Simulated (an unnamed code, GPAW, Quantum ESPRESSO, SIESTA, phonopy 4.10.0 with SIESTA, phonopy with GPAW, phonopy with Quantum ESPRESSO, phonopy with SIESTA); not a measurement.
# Cs3SeI (Pm-3m): zone-centre modes from displaced atoms, part 2 of 2

Wanted: relaxed cell and Γ modes of Cs3SeI (Pm-3m), from more than one program.

Quantum ESPRESSO 7.5; DFT PBE, scalar-relativistic, plane waves, JTH PAW pseudopotentials (first level; the others are named where they enter).

So far, highest optical zone-centre mode (no LO-TO term) (cm⁻¹): step 5 (from forces to phonons, Quantum ESPRESSO PBE (own cell)) 101; step 8 (from forces to phonons, GPAW PBE (own cell)) 105.

The structure was built from a prototype and need not be the compound's stable phase.

## Step 10: Forces on displaced atoms, SIESTA PBE TZP

Strictly confined atomic orbitals (TZP) keep the basis small; forces then carry an error of the basis and a ripple from the real-space grid.

This step: DFT PBE, numerical atomic orbitals (TZP), PseudoDojo norm-conserving pseudopotentials converted to PSML (SIESTA 5.4.2).

The input, forces.py:

```python
import os
import numpy as np
from ase.io import read, write
from ase.units import Rydberg
from ase.calculators.siesta import Siesta
from ase.calculators.siesta.parameters import Species
from glob import glob

def calculator(label):
    return Siesta(label='siesta', directory=label, command='mpirun -n 2 siesta < PREFIX.fdf > PREFIX.out', xc='PBE', basis_set='TZP',
                  energy_shift=0.02 * Rydberg, mesh_cutoff=800 * Rydberg, spin='non-polarized', pseudo_path=os.path.abspath('pseudo'), symlink_pseudos=True,
                  species=[Species(symbol=e, basis_set='TZP', pseudopotential=e + '.psml') for e in ['I', 'Se', 'Cs']],
                  fdf_arguments={'kgrid.MonkhorstPack': ['4 0 0 0.0', '0 4 0 0.0', '0 0 4 0.0'], 'SCF.DM.Tolerance': 1e-6, 'MaxSCFIterations': 200, 'SCF.MustConverge': True,
                                 'ElectronicTemperature': '0.01 eV', 'SCF.Mixer.Weight': 0.2, 'SCF.Mixer.History': 8, 'Diag.ParallelOverK': True,
                                 'Grid.CellSampling': ['0.5 0.5 0.0', '0.5 0.0 0.5', '0.0 0.5 0.5']})

forces = []
for name in sorted(glob('POSCAR-*')):
    atoms = read(name, format='vasp')
    atoms.calc = calculator(name.replace('POSCAR', 'disp'))
    forces.append(atoms.get_forces())
    print(name, 'energy', round(atoms.get_potential_energy(), 6), 'eV  largest force', round(float(abs(forces[-1]).max()), 5), 'eV/A', flush=True)
np.save('forces.npy', np.array(forces))
```

The input, POSCAR:

```
I  Se Cs
 1.0000000000000000
     6.9550081999999973    0.0000000000000000    0.0000000000000000
     0.0000000000000000    6.9550081999999973    0.0000000000000000
     0.0000000000000000    0.0000000000000000    6.9550081999999973
 I   Se  Cs 
   1   1   3
Direct
  0.0000000000000000  0.0000000000000000  0.0000000000000000
  0.5000000000000000  0.5000000000000000  0.5000000000000000
  0.5000000000000000  0.5000000000000000  0.0000000000000000
  0.5000000000000000  0.0000000000000000  0.5000000000000000
  0.0000000000000000  0.5000000000000000  0.5000000000000000
```

The input, displace.py:

```python
import phonopy
from phonopy.interface.calculator import read_crystal_structure, write_supercells_with_displacements

cell, info = read_crystal_structure('POSCAR', interface_mode='vasp')
ph = phonopy.Phonopy(cell, supercell_matrix=[1, 1, 1], primitive_matrix='P')
ph.generate_displacements(distance=0.01)
write_supercells_with_displacements('vasp', ph.supercell, ph.supercells_with_displacements)
ph.save('phonopy_disp.yaml')
print(len(ph.supercells_with_displacements), 'displaced supercells of', len(ph.supercell), 'atoms')
```

Command:

```
$ python displace.py
$ python forces.py
```

Worked out from the results:

```yaml
net_force_left_over_by_displaced_cell: 1.00e-5, 2.00e-4, 1.00e-5 eV/Å
```

The largest force components lie between 0.0025 and 0.031 eV/Å; forces this small want a tight SCF.

## Step 11: From forces to phonons, SIESTA PBE TZP

The input, phonons.py:

```python
import numpy as np
import phonopy

ph = phonopy.load('phonopy_disp.yaml', produce_fc=False, is_nac=False)
f = np.load('forces.npy')
ph.forces = f - f.mean(axis=1, keepdims=True)
ph.produce_force_constants()
ph.symmetrize_force_constants()
ph.run_qpoints([[0, 0, 0]])
print('THz', np.round(ph.qpoints.frequencies[0], 3))
ph.set_irreps([0, 0, 0], degeneracy_tolerance=0.05)
ph.show_irreps()
```

Command:

```
$ python phonons.py
```

Worked out from the results:

| Item | Value |
| --- | --- |
| highest optical zone-centre mode (no LO-TO term) | 132.6 cm⁻¹ |
| lowest optical zone-centre mode | -30.14 cm⁻¹ |

No LO-TO term; unit eigenvectors of the mass-weighted matrix. Modes at Γ, with each element's share of the kinetic energy (negative means imaginary):

```csv
mode,frequency (cm⁻¹),symmetry,I %,Se %,Cs %
1,-30.1,T2u,0,0,100
2,-30.1,T2u,0,0,100
3,-30.1,T2u,0,0,100
4,-10.9,T1u,62,0,38
5,-10.9,T1u,62,0,38
6,-10.9,T1u,62,0,38
7,0.0,T1u,21,13,66
8,0.0,T1u,21,13,66
9,0.0,T1u,21,13,66
10,41.8,T1u,17,29,54
11,41.8,T1u,17,29,54
12,41.8,T1u,17,29,54
13,132.6,T1u,0,57,43
14,132.6,T1u,0,57,43
15,132.6,T1u,0,57,43
```

Displacements in mode 2 (-30.1 cm⁻¹), the largest set to 1:
```
I1   0.00  0.00  0.00
Se2  0.00  0.00  0.00
Cs3  0.01 -0.04  0.00
Cs4 -0.01  0.00 -1.00
Cs5  0.00  0.04  1.00
```

Displacements in mode 14 (132.6 cm⁻¹), the largest set to 1:
```
I1   0.01  0.00  0.00
Se2  1.00  0.00  0.00
Cs3  0.03  0.00  0.00
Cs4  0.03  0.00  0.00
Cs5 -0.67  0.00  0.00
```

The highest optical mode goes from 101 cm⁻¹ in the first level to 133 cm⁻¹ in the same cell.

## Step 12: Side by side: Quantum ESPRESSO PBE JTH PAW 40 (own cell) and SIESTA PBE TZP

Numbers from this step:

```
root-mean-square difference : 20.52 cm⁻¹
largest difference          : 31.3 cm⁻¹
```

Optical modes, paired by symmetry label. Frequencies side by side, by row:

```
q (reciprocal lattice)  mode  Quantum ESPRESSO PBE JTH PAW 40 (own cell) (cm⁻¹)  SIESTA PBE TZP (cm⁻¹)
                 0 0 0     1                                             -40.29                 -30.14
                 0 0 0     2                                             -40.29                 -30.14
                 0 0 0     3                                             -40.29                 -30.14
                 0 0 0     4                                             -32.84                 -10.95
                 0 0 0     5                                             -32.84                 -10.95
                 0 0 0     6                                             -32.84                 -10.95
                 0 0 0    10                                               30.7                  41.76
                 0 0 0    11                                               30.7                  41.76
                 0 0 0    12                                               30.7                  41.76
                 0 0 0    13                                              101.3                  132.6
                 0 0 0    14                                              101.3                  132.6
                 0 0 0    15                                              101.3                  132.6
```

The largest difference on the solved modes is 31.3 cm⁻¹, 31 % of the first level's highest frequency, on a mode that goes from 101 to 133 cm⁻¹.

## Step 13: The ladder

Results are set side by side.

Optical modes at the zone centre, no LO-TO term. Levels:

```
                                     level  volume (Å³/atom)  highest (cm⁻¹)  median (cm⁻¹)  lowest optical (cm⁻¹)  imaginary modes
Quantum ESPRESSO PBE JTH PAW 40 (own cell)             67.29           101.3           -1.1                  -40.3                6
                   GPAW PBE 600 (own cell)             65.97           104.6            9.7                  -28.1                6
                            SIESTA PBE TZP             67.29           132.6           15.4                  -30.1                6
```

The highest mode spans 101.3 to 132.6 cm⁻¹ over the rows.

## Step 14: Results

```json
{"space group after relaxation": "Pm-3m", "highest and lowest optical mode, Quantum ESPRESSO PBE JTH PAW 40 (own cell)": "101 and -40 cm⁻¹", "highest and lowest optical mode, GPAW PBE 600 (own cell)": "105 and -28 cm⁻¹", "highest and lowest optical mode, SIESTA PBE TZP": "133 and -30 cm⁻¹", "highest optical zone-centre mode (no LO-TO term) (first level)": "101.3 cm⁻¹"}
```

**Reading.** With Quantum ESPRESSO PBE the optical modes of Cs3SeI at the zone centre run from 40i to 101 cm⁻¹, so the structure is a saddle point at this level. Without the LO-TO term the highest polar mode is the transverse one. In the first level's cell, SIESTA PBE TZP misses Quantum ESPRESSO PBE JTH PAW 40 by 20 % of its highest frequency (root mean square). Each in its own relaxed cell, GPAW PBE 600 misses Quantum ESPRESSO PBE JTH PAW 40 by 12 % of its highest frequency (root mean square). GPAW PBE 600 (own cell) and SIESTA PBE TZP stand 17 % apart by the same measure. Imaginary modes count as negative numbers here; near zero a small change of the force constants moves a frequency far, so these shares overstate differences in soft modes and another measure could rank the levels otherwise. Every level has imaginary modes at the zone centre, so this structure is a saddle point. No LO-TO term was added to the displaced-cell results, so polar modes near Γ lack their splitting. These are harmonic frequencies at zero temperature: anharmonic shifts and linewidths and thermal expansion are left out. Spin-orbit coupling is left out, which can matter for the heavy elements here. The structure is a hypothetical one, built on a prototype.

[Host names and launcher messages were left out of these logs when they were recorded.]

[Logs are printed without paths, hosts, clocks, repeated set-up lines and the standing remarks that a program may print on its own settings, such as how far it seeks lower states.]

[Hosts, paths, dates, database ids (printed as entryN), source tags and the programs' standing remarks are cut or masked in the printed files.]
